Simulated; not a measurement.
**CsCaF3 (001), CaF2 faces on TaC(001): work function and capacitance**

How does CsCaF3 (001), CaF2 faces on TaC(001) act as a gate dielectric or work-function layer?

Program: an electronic-structure code. Level of theory: plane-wave DFT, PBEsol-D3(BJ), built-in PAW. Results are calculated unless marked as measured.

## 1. Set-up

The cell holds 16 atoms: 8 Ta and 8 C. Cell: a = 4.520 Å, b = 4.520 Å, c = 24.619 Å, α = 90.0°, β = 90.0°, γ = 90.0°. Vacuum lies along c.

## 2. The bare metal

The metal alone, strained to the film's lattice, gives the work function from which the change is counted. The dipole correction removes the false field that a one-sided slab makes across the periodic vacuum, so each face gets a flat vacuum level of its own.

input.yaml reads:

```yaml
crystal:
  lattice:
    - [4.52, 0.0, 0.0]
    - [0.0, 4.52, 0.0]
    - [0.0, 0.0, 24.6188609344]
  atoms:
    - { symbol: Ta, position: [0.0, 0.5, 0.3655733717] }
    - { symbol: Ta, position: [0.5, 0.0, 0.3655733717] }
    - { symbol: C, position: [0.0, 0.0, 0.3655733717] }
    - { symbol: C, position: [0.5, 0.5, 0.3655733717] }
    - { symbol: Ta, position: [0.0, 0.0, 0.4551911239] }
    - { symbol: Ta, position: [0.5, 0.5, 0.4551911239] }
    - { symbol: C, position: [0.0, 0.5, 0.4551911239] }
    - { symbol: C, position: [0.5, 0.0, 0.4551911239] }
    - { symbol: Ta, position: [0.0, 0.5, 0.5448088761] }
    - { symbol: Ta, position: [0.5, 0.0, 0.5448088761] }
    - { symbol: C, position: [0.0, 0.0, 0.5448088761] }
    - { symbol: C, position: [0.5, 0.5, 0.5448088761] }
    - { symbol: Ta, position: [0.0, 0.0, 0.6344266283] }
    - { symbol: Ta, position: [0.5, 0.5, 0.6344266283] }
    - { symbol: C, position: [0.0, 0.5, 0.6344266283] }
    - { symbol: C, position: [0.5, 0.0, 0.6344266283] }
kpoints:
  mp_grid: { grid: [8, 8, 1] }
hamiltonian:
  xc: pbesol
  dispersion: d3bj
scf:
  occupations: { method: fermi_dirac, width: 0.1 }
  convergence: { dr2_threshold: 1.0e-09 }
efield:
  axis: 3
  dipole_correction: true
  ramp_position: 0.97
  ramp_width: 0.06
relax:
  f_tol: 0.01
  max_steps: 90
  constraints: [{ sites: [0, 1, 2, 3, 4, 5, 6, 7] }]
output:
  write_potential: true
  write_density: true
  volumetric_format: npy
```

Launch:

```sh
dft run input.yaml --threads 4 --pin off --max-ram 12288MiB --backend cpu --events-out ev --progress --plain --runs-dir out
```

Numbers of over 12 decimals in the logs are rounded to 6 here.

Log:

```text
Engine: dft, aarch64-unknown-linux-gnu
Pseudopotentials: kind: paw
Pseudopotential: Ta, paw, valence charge 13, recommended cutoff 420 eV (normal), Ta.paw
Pseudopotential: C, paw, valence charge 4, recommended cutoff 420 eV (normal), C.paw
Functional definition: PBEsol
  exchange = pbesol_x
  correlation = pbesol_c
Crystal: 16 atoms, lattice volume = 502.973 Å³
Basis set: ecut = 420 eV, 9859 PW (Γ), exchange–correlation on 64×64×360 points (8 copies of the dense FFT grid, shifted against one another)
Bands: 84, of which v1, the nominal top of the filled ones, is band 68 counted from 1 (67 counted from 0)
Symmetry: 16 space group operations
k-points: 15 of 64
Non-local potential: Ta, projectors of the file, l = 0: 3, l = 1: 2, l = 2: 2, l = 3: 1
Non-local potential: C, projectors of the file, l = 0: 2, l = 1: 2, l = 2: 1
PAW form: soft (Blöchl's): semilocal exchange-correlation on the pseudo side does not see the compensation charge
PAW frozen core: Ta, regenerated for the run's functional, and the local potential with it (the file was generated under x = pbe(κ = 0.804, μ = 0.219515), c = pbe(β = 0.066725))
PAW frozen core: C, regenerated for the run's functional, and the local potential with it (the file was generated under x = pbe(κ = 0.804, μ = 0.219515), c = pbe(β = 0.066725))
PAW one-centre angular grid: Ta, 590 points (default); XC on 64 Gauss nodes
PAW one-centre angular grid: C, 110 points (default); XC on 64 Gauss nodes
Initial density: superposition of atomic densities (neutral atoms: chi_scale 0, normalization atom), corrected by the library's trained network
Initial wavefunctions: pseudopotential atomic-orbital guess
Functional: x = pbesol(κ = 0.804, μ = 0.123457), c = pbesol(β = 0.046)
SCF iter   1: F=—  HF=-80435.139950 eV  |F-HF|=—  |Δ(HF+E_count)|=         —  Δρ=7.91e-3  dr2=7.13e-1  ethr=1.77e-3  p=-0.000 e·Å  D=-1.49e-14 V/Å  ΔV_dip=0.00 eV  dr2_dipole=5.43e-8  V_vac-E_F(+/−)=3.79/3.79 eV  ⟨swp⟩=9.4  Hψ=6573  notcnv=0  defer=2
efield: sawtooth ramp at fractional position 0.9700 (set: `efield.ramp_position`, or a place that a band, a saddle search or an elastic batch's reference lends), width 0.0600; the density the first Hamiltonian is built on has a dipole p = -0.000 e·Å; the dipole correction subtracts the counter field D = -1.49e-14 V/Å, which shifts the + side's vacuum level by +0.00 eV against the − side's; the planar-averaged density in the ramp window peaks in size at 1.0e-5 e/Å³
preconditioner: auto → LDOS  [metal: Δε(μ)=0.033 eV  Ē_g=7.397 eV  σ=0.100 eV  W_gap=0.08  n_scr=96 (ndim 8)  ℏωp=14.0 eV  f_vac=0.570  D(μ)=9.32/eV (n_scr^D=50)  β→1.0]
SCF iter   2: F=—  HF=-80435.072381 eV  |F-HF|=—  |Δ(HF+E_count)|=   6.76e-2  Δρ=5.30e-3  dr2=1.68e-1  ethr=5.24e-4  p=0.000 e·Å  D=2.41e-5 V/Å  ΔV_dip=-0.00 eV  dr2_dipole=1.45e-7  V_vac-E_F(+/−)=3.65/3.65 eV  ⟨swp⟩=2.7  Hψ=2271  notcnv=0
SCF iter   3: F=—  HF=-80435.040035 eV  |F-HF|=—  |Δ(HF+E_count)|=   3.23e-2  Δρ=7.18e-4  dr2=1.28e-2  ethr=1.24e-4  p=0.000 e·Å  D=1.30e-5 V/Å  ΔV_dip=-0.00 eV  dr2_dipole=2.59e-8  V_vac-E_F(+/−)=3.61/3.61 eV  ⟨swp⟩=2.1  Hψ=1981  notcnv=0
SCF iter   4: F=—  HF=-80435.039105 eV  |F-HF|=—  |Δ(HF+E_count)|=   9.31e-4  Δρ=1.69e-4  dr2=8.56e-4  ethr=9.43e-6  p=0.000 e·Å  D=5.20e-6 V/Å  ΔV_dip=-0.00 eV  dr2_dipole=2.84e-9  V_vac-E_F(+/−)=3.54/3.54 eV  ⟨swp⟩=2.4  Hψ=1841  notcnv=0
SCF iter   5: F=—  HF=-80435.039089 eV  |F-HF|=—  |Δ(HF+E_count)|=   1.58e-5  Δρ=5.17e-5  dr2=6.34e-5  ethr=6.29e-7  p=0.000 e·Å  D=2.07e-6 V/Å  ΔV_dip=-0.00 eV  dr2_dipole=2.00e-10  V_vac-E_F(+/−)=3.52/3.52 eV  ⟨swp⟩=2.2  Hψ=1768  notcnv=0
SCF iter   6: F=—  HF=-80435.039288 eV  |F-HF|=—  |Δ(HF+E_count)|=   1.99e-4  Δρ=2.19e-5  dr2=6.80e-6  ethr=4.66e-8  p=0.000 e·Å  D=7.67e-7 V/Å  ΔV_dip=-0.00 eV  dr2_dipole=3.37e-12  V_vac-E_F(+/−)=3.50/3.50 eV  ⟨swp⟩=2.7  Hψ=1938  notcnv=0
SCF iter   7: F=—  HF=-80435.039553 eV  |F-HF|=—  |Δ(HF+E_count)|=   2.65e-4  Δρ=7.71e-6  dr2=8.55e-7  ethr=5.00e-9  p=0.000 e·Å  D=2.22e-7 V/Å  ΔV_dip=-0.00 eV  dr2_dipole=1.63e-12  V_vac-E_F(+/−)=3.50/3.50 eV  ⟨swp⟩=2.3  Hψ=2080  notcnv=0
SCF iter   8: F=—  HF=-80435.039554 eV  |F-HF|=—  |Δ(HF+E_count)|=   2.30e-7  Δρ=2.44e-6  dr2=6.74e-8  ethr=6.29e-10  p=0.000 e·Å  D=3.12e-8 V/Å  ΔV_dip=-0.00 eV  dr2_dipole=2.00e-13  V_vac-E_F(+/−)=3.50/3.50 eV  ⟨swp⟩=3.5  Hψ=2502  notcnv=0
SCF iter   9: F=—  HF=-80435.039554 eV  |F-HF|=—  |Δ(HF+E_count)|=   2.24e-8  Δρ=5.39e-7  dr2=1.28e-9  ethr=4.95e-11  p=0.000 e·Å  D=1.78e-9 V/Å  ΔV_dip=-0.00 eV  dr2_dipole=3.86e-13  V_vac-E_F(+/−)=3.50/3.50 eV  ⟨swp⟩=2.2  Hψ=2140  notcnv=0
SCF iter  10: F=-80435.039554 eV  HF=-80435.039554 eV  |F-HF|=1.46e-11  |Δ(HF+E_count)|=   3.14e-9  Δρ=1.22e-7  dr2=9.51e-11  ethr=1.00e-12  p=-0.000 e·Å  D=-6.03e-10 V/Å  ΔV_dip=0.00 eV  dr2_dipole=2.88e-14  V_vac-E_F(+/−)=3.50/3.50 eV  ⟨swp⟩=10.1  Hψ=8628  notcnv=0
SCF 1 converged in 10 iterations: F = -80435.039554 eV  dr2 = 9.51e-11
  greatest PAW one-centre occupation: 1.000 electrons in one spin orbital (limit 2), on the Ta atom at site 9 (counted from 0), in its partial waves of l = 0
relax step   1: F+E_penalty+E_count = -80435.03955362 eV  Δ(F+E_penalty+E_count) = +0.000e0 eV  max|allowed force component| = 2.696e0 eV/Å  Δτ_max = 0.0000 Å  (10 SCF iters, accepted)
Initial density: handed on by an earlier stage of this run
Initial wavefunctions: those handed on with the density
iter 1 solved again at ethr=1.07e-3 eV; its pass at ethr=3.10e-3 eV (dr2=1.46e0 eV) is discarded
SCF iter   1: F=—  HF=-80435.481509 eV  |F-HF|=—  |Δ(HF+E_count)|=         —  Δρ=8.78e-3  dr2=1.53e0  ethr=1.07e-3  p=0.000 e·Å  D=1.20e-7 V/Å  ΔV_dip=-0.00 eV  dr2_dipole=5.27e-1  V_vac-E_F(+/−)=3.57/3.57 eV  ⟨swp⟩=1.5  Hψ=5087  notcnv=0
efield: sawtooth ramp at fractional position 0.9700 (set: `efield.ramp_position`, or a place that a band, a saddle search or an elastic batch's reference lends), width 0.0600; the density the first Hamiltonian is built on has a dipole p = 0.000 e·Å; the dipole correction subtracts the counter field D = 1.20e-7 V/Å, which shifts the + side's vacuum level by -0.00 eV against the − side's; the planar-averaged density in the ramp window peaks in size at 1.7e-6 e/Å³
preconditioner: auto → LDOS  [metal: Δε(μ)=0.027 eV  Ē_g=7.573 eV  σ=0.100 eV  W_gap=0.07  n_scr=96 (ndim 8)  ℏωp=14.0 eV  f_vac=0.579  D(μ)=8.61/eV (n_scr^D=48)  β→1.0]
[...]
SCF 3 converged in 9 iterations: F = -80435.546762 eV  dr2 = 5.19e-10
relax step   3: F+E_penalty+E_count = -80435.54676190 eV  Δ(F+E_penalty+E_count) = -1.556e-1 eV  max|allowed force component| = 3.603e-1 eV/Å  Δτ_max = 0.0471 Å  (9 SCF iters, accepted)
[...]
relax step   4: F+E_penalty+E_count = -80435.55952481 eV  Δ(F+E_penalty+E_count) = -1.276e-2 eV  max|allowed force component| = 1.012e-1 eV/Å  Δτ_max = 0.0213 Å  (8 SCF iters, accepted)
[...]
relax step   5: F+E_penalty+E_count = -80435.56081443 eV  Δ(F+E_penalty+E_count) = -1.290e-3 eV  max|allowed force component| = 4.943e-2 eV/Å  Δτ_max = 0.0114 Å  (7 SCF iters, accepted)
SCF iter   1: F=—  HF=-80435.560639 eV  |F-HF|=—  |Δ(HF+E_count)|=         —  Δρ=2.13e-4  dr2=8.02e-4  ethr=2.46e-6  p=-0.038 e·Å  D=-1.36e-2 V/Å  ΔV_dip=0.33 eV  dr2_dipole=8.52e-5  V_vac-E_F(+/−)=3.73/3.39 eV  ⟨swp⟩=2.0  Hψ=2072  notcnv=0
efield: sawtooth ramp at fractional position 0.9700 (set: `efield.ramp_position`, or a place that a band, a saddle search or an elastic batch's reference lends), width 0.0600; the density the first Hamiltonian is built on has a dipole p = -0.038 e·Å; the dipole correction subtracts the counter field D = -1.36e-2 V/Å, which shifts the + side's vacuum level by +0.33 eV against the − side's; the planar-averaged density in the ramp window peaks in size at 3.8e-6 e/Å³
preconditioner: auto → LDOS  [metal: Δε(μ)=0.006 eV  Ē_g=7.553 eV  σ=0.100 eV  W_gap=0.01  n_scr=96 (ndim 8)  ℏωp=14.0 eV  f_vac=0.577  D(μ)=8.42/eV (n_scr^D=48)  β→1.0]
SCF iter   2: F=—  HF=-80435.560554 eV  |F-HF|=—  |Δ(HF+E_count)|=   8.46e-5  Δρ=1.13e-4  dr2=9.90e-5  ethr=5.89e-7  p=-0.038 e·Å  D=-1.36e-2 V/Å  ΔV_dip=0.33 eV  dr2_dipole=5.95e-7  V_vac-E_F(+/−)=3.73/3.39 eV  ⟨swp⟩=2.1  Hψ=2021  notcnv=0
SCF iter   3: F=—  HF=-80435.560713 eV  |F-HF|=—  |Δ(HF+E_count)|=   1.58e-4  Δρ=3.12e-5  dr2=1.65e-5  ethr=7.28e-8  p=-0.038 e·Å  D=-1.36e-2 V/Å  ΔV_dip=0.33 eV  dr2_dipole=2.80e-7  V_vac-E_F(+/−)=3.73/3.39 eV  ⟨swp⟩=3.0  Hψ=2479  notcnv=0
SCF iter   4: F=—  HF=-80435.560710 eV  |F-HF|=—  |Δ(HF+E_count)|=   3.05e-6  Δρ=7.58e-6  dr2=1.11e-6  ethr=1.22e-8  p=-0.038 e·Å  D=-1.36e-2 V/Å  ΔV_dip=0.34 eV  dr2_dipole=3.10e-8  V_vac-E_F(+/−)=3.73/3.39 eV  ⟨swp⟩=2.3  Hψ=2081  notcnv=0
SCF iter   5: F=—  HF=-80435.560969 eV  |F-HF|=—  |Δ(HF+E_count)|=   2.59e-4  Δρ=1.88e-6  dr2=5.50e-8  ethr=8.14e-10  p=-0.038 e·Å  D=-1.36e-2 V/Å  ΔV_dip=0.34 eV  dr2_dipole=3.43e-10  V_vac-E_F(+/−)=3.73/3.39 eV  ⟨swp⟩=2.1  Hψ=1842  notcnv=0
SCF iter   6: F=—  HF=-80435.560969 eV  |F-HF|=—  |Δ(HF+E_count)|=   5.02e-8  Δρ=4.23e-7  dr2=2.90e-9  ethr=4.05e-11  p=-0.038 e·Å  D=-1.36e-2 V/Å  ΔV_dip=0.34 eV  dr2_dipole=1.65e-9  V_vac-E_F(+/−)=3.73/3.39 eV  ⟨swp⟩=2.3  Hψ=2105  notcnv=0
SCF iter   7: F=-80435.560969 eV  HF=-80435.560969 eV  |F-HF|=4.51e-10  |Δ(HF+E_count)|=   1.41e-9  Δρ=1.67e-7  dr2=3.93e-10  ethr=1.00e-12  p=-0.038 e·Å  D=-1.37e-2 V/Å  ΔV_dip=0.34 eV  dr2_dipole=1.89e-10  V_vac-E_F(+/−)=3.73/3.39 eV  ⟨swp⟩=10.5  Hψ=8917  notcnv=0
SCF 6 converged in 7 iterations: F = -80435.560969 eV  dr2 = 3.93e-10
relax step   6: F+E_penalty+E_count = -80435.56096875 eV  Δ(F+E_penalty+E_count) = -1.543e-4 eV  max|allowed force component| = 3.238e-3 eV/Å  Δτ_max = 0.0036 Å  (7 SCF iters, accepted)
NSCF: frozen V_eff on 15 k-points
the search or the solves at the SCF's close seem to have found levels that the self-consistency loop had missed (the run counts 1). By its estimate they hold under 1e-12 electrons; where the run keeps them, the occupations were computed again with them
WARN: The output density's exchange-correlation potential varies sharply where the density is thin. Do not read a vacuum level from v_tot or v_xc, or from such a field of the output density. On a cell that repeats whose density bears no net charge and no dipole along the vacuum's axis use v_es (v_loc + v_h of the components); under efield.dipole_correction with no amplitude use v_es + v_field, which holds any externa [...]
SCF converged after 7 iterations
Free energy (F): -80435.560969 eV
Harris-Foulkes:  -80435.560969 eV  (|F-HF|=4.51e-10)
Internal energy: -80435.289349 eV  (E = F + TS)
E sigma→0 (E₀):  -80435.425159 eV
Entropy (-TS):   -0.271620 eV (-16.976 meV/atom)
Fermi energy:    4.719114 eV
Dipole field:    D = -0.013663 V/Å  (p = -0.037977 e·Å, saw-weighted, corrected)
Work function:   Φ+ = 3.7292 eV   Φ− = 3.3929 eV
Levels:          The Fermi level and band energies are counted from a zero that moves with the ramp; work functions are not
--- Per-component energies (eV) ---
  E_band       = -2569.193991
  E_kinetic    = 3619.687000
  E_local      = -148339.733768  (includes V_loc(G=0)·N_el)
  E_nonlocal   = 347.726225
  E_hartree    = 72439.511804
  E_xc         = -2115.360040
  E_vxc        = -2102.173860  (∫ρ·V_xc dr)
  E_paw        = -66940.106604  (= ΣΔE_a)
  E_vpaw       = -973.647245  (= ΣTr[D̂ρ^β])
  E_aug_tail   = 0.001202  (compensation charges beyond the density's cutoff)
  E_efield     = 0.000259  (sawtooth field / dipole correction)
  E_vefield    = -0.076967  (∫n·V_field dr)
  E_ewald      = 60556.048410
  E_disp       = -4.941812  (pairwise vdW)
  E_core_change = 1.877976  (= ΣΔE_core)
  E_smearing   = -0.271620  (= −TS)
  E_closure    = -0.000000  (closes the sum)
  Σ components = -80435.560969   (vs F -80435.560969, Δ=0.00e0)
--- Forces (eV/Å), atoms counted from 1 ---
  atom   1  Ta     0.00000000    -0.00000000     2.97663061
  atom   2  Ta     0.00000000    -0.00000000     2.97663061
  atom   3  C     -0.00000000    -0.00000000    -1.38360934
  atom   4  C     -0.00000000    -0.00000000    -1.38360934
  atom   5  Ta     0.00000000     0.00000000     0.46422582
  atom   6  Ta     0.00000000     0.00000000     0.46422582
  atom   7  C      0.00000000     0.00000000    -2.06587969
  atom   8  C      0.00000000     0.00000000    -2.06587969
  atom   9  Ta    -0.00000000     0.00000000     0.00323764
  atom  10  Ta    -0.00000000     0.00000000     0.00323764
  atom  11  C     -0.00000000    -0.00000000     0.00215005
  atom  12  C     -0.00000000    -0.00000000     0.00215005
  atom  13  Ta     0.00000000    -0.00000000     0.00211672
  atom  14  Ta     0.00000000     0.00000000     0.00211672
  atom  15  C     -0.00000000     0.00000000     0.00112535
  atom  16  C     -0.00000000     0.00000000     0.00112535
  max |Σ_I F_I| component: 5.68e-6 eV/Å
--- Band table (eV; the first three rows and the last of 15) ---
  k-point 0: bands = [... 64 lower, 2.9704, 2.9704, 3.2604, 3.3577, 4.1304, 4.1304, 4.7501, 4.8505, ... 12 higher]
  k-point 1: bands = [... 64 lower, 2.8570, 3.0690, 3.2816, 3.3257, 3.4606, 4.4813, 4.6076, 4.8304, ... 12 higher]
  k-point 2: bands = [... 64 lower, 2.5561, 3.3629, 3.7393, 3.9628, 4.0427, 4.8084, 4.8143, 5.0022, ... 12 higher]
  k-point 14: bands = [... 64 lower, 5.5257, 5.5257, 5.5276, 5.5276, 6.0499, 6.0499, 6.0802, 6.0802, ... 12 higher]
--- Relaxed structure (6 steps of the walk, 6 accepted, 0 SCFs on fresh bases) ---
  F+E_penalty+E_count = -80435.56096875 eV   max|allowed force component| = 3.238e-3 eV/Å
  atoms:
    - { symbol: Ta, position: [0.0, 0.5, 0.365573] }
    - { symbol: Ta, position: [0.5, 0.0, 0.365573] }
    - { symbol: C, position: [0.0, 0.0, 0.365573] }
    - { symbol: C, position: [0.5, 0.5, 0.365573] }
    - { symbol: Ta, position: [0.0, 0.0, 0.455191] }
    - { symbol: Ta, position: [0.5, 0.5, 0.455191] }
    - { symbol: C, position: [0.0, 0.5, 0.455191] }
    - { symbol: C, position: [0.5, 0.0, 0.455191] }
    - { symbol: Ta, position: [0, 0.5, 0.542123] }
    - { symbol: Ta, position: [0.5, 0, 0.542123] }
    - { symbol: C, position: [0, 0, 0.545083] }
    - { symbol: C, position: [0.5, 0.5, 0.545083] }
    - { symbol: Ta, position: [0, 0, 0.628003] }
    - { symbol: Ta, position: [0.5, 0.5, 0.628003] }
    - { symbol: C, position: [0, 0.5, 0.634964] }
    - { symbol: C, position: [0.5, 0, 0.634964] }
```

The job ended after 1.9 min (4 threads of Arm Neoverse V1, shared host; peak memory 1.3 GiB).

Relaxation path:

| step | energy less that of the first step (eV) | largest force component (eV/Å) |
| --- | --- | --- |
| 1 | 0.0000 | 2.6964 |
| 2 | -0.3516 | 1.5585 |
| 3 | -0.5072 | 0.3603 |
| 4 | -0.5200 | 0.1012 |
| 5 | -0.5213 | 0.0494 |
| 6 | -0.5214 | 0.0032 |

The run keeps the 16 symmetry operations that it works with, so distortions that break them were not tested.

The atoms that moved most (Å):

| atom | dx | dy | dz | length |
| --- | --- | --- | --- | --- |
| Ta13 | 0.000 | 0.000 | -0.158 | 0.158 |
| Ta14 | 0.000 | 0.000 | -0.158 | 0.158 |
| Ta10 | 0.000 | 0.000 | -0.066 | 0.066 |
| Ta9 | 0.000 | 0.000 | -0.066 | 0.066 |
| C16 | 0.000 | 0.000 | 0.013 | 0.013 |
| C15 | 0.000 | 0.000 | 0.013 | 0.013 |
| C11 | 0.000 | 0.000 | 0.007 | 0.007 |
| C12 | 0.000 | 0.000 | 0.007 | 0.007 |

Final coordinates:

```cif
data_structure
_symmetry_space_group_name_H-M 'P 1'
_symmetry_Int_Tables_number 1
_cell_length_a 4.5200
_cell_length_b 4.5200
_cell_length_c 24.6189
_cell_angle_alpha 90.000
_cell_angle_beta 90.000
_cell_angle_gamma 90.000
_cell_volume 502.97
loop_
_atom_site_label
_atom_site_type_symbol
_atom_site_fract_x
_atom_site_fract_y
_atom_site_fract_z
_atom_site_occupancy
Ta1 Ta 0.00000 0.50000 0.36557 1
Ta2 Ta 0.50000 0.00000 0.36557 1
C3 C 0.00000 0.00000 0.36557 1
C4 C 0.50000 0.50000 0.36557 1
Ta5 Ta 0.00000 0.00000 0.45519 1
Ta6 Ta 0.50000 0.50000 0.45519 1
C7 C 0.00000 0.50000 0.45519 1
C8 C 0.50000 0.00000 0.45519 1
Ta9 Ta 0.00000 0.50000 0.54212 1
Ta10 Ta 0.50000 0.00000 0.54212 1
C11 C 0.00000 0.00000 0.54508 1
C12 C 0.50000 0.50000 0.54508 1
Ta13 Ta 0.00000 0.00000 0.62800 1
Ta14 Ta 0.50000 0.50000 0.62800 1
C15 C 0.00000 0.50000 0.63496 1
C16 C 0.50000 0.00000 0.63496 1
```

This step gave:

```
energy at zero smearing        : -80435.4252 eV
work function, upper face      : 3.729 eV
work function, lower face      : 3.393 eV
dipole along the normal        : -0.03798 e·Å
step between the vacuum levels : 0.3364 eV
```

Running mean over 2.206 and then 4.52 Å of the planar mean; the ramp of the sawtooth is left out. The electron's electrostatic potential energy less the Fermi level by z:

| z (Å) | electron's electrostatic potential energy less the Fermi level (eV) |
| --- | --- |
| 4 | 3.38 |
| 5 | 3.20 |
| 6 | 1.74 |
| 7 | -1.41 |
| 8 | -4.81 |
| 9 | -8.20 |
| 10 | -11.2 |
| 11 | -12.2 |
| 12 | -12.4 |
| 13 | -12.5 |
| 14 | -12.1 |
| 15 | -9.94 |
| 16 | -6.51 |
| 17 | -2.90 |
| 18 | 0.561 |
| 19 | 3.10 |
| 20 | 3.68 |
| 21 | 3.73 |

The relaxation took 6 steps and lowered the energy by 0.52 eV; the largest force on the free atoms ends at 0.0032 eV/Å.

The work function of the upper face is 3.73 eV.

[end of part 1 of 5]

[Logs are printed without paths, hosts, clocks, repeated set-up lines and the standing remarks that a program may print on its own settings, such as how far it seeks lower states.]

[Hosts, paths, dates, database ids (printed as entryN), source tags and the programs' standing remarks are cut or masked in the printed files.]

[Maps of the electrostatic potential energy from the program leave out the sawtooth potential of an applied field or a dipole correction, so their vacuum need not be flat; planar profiles and work functions include it.]
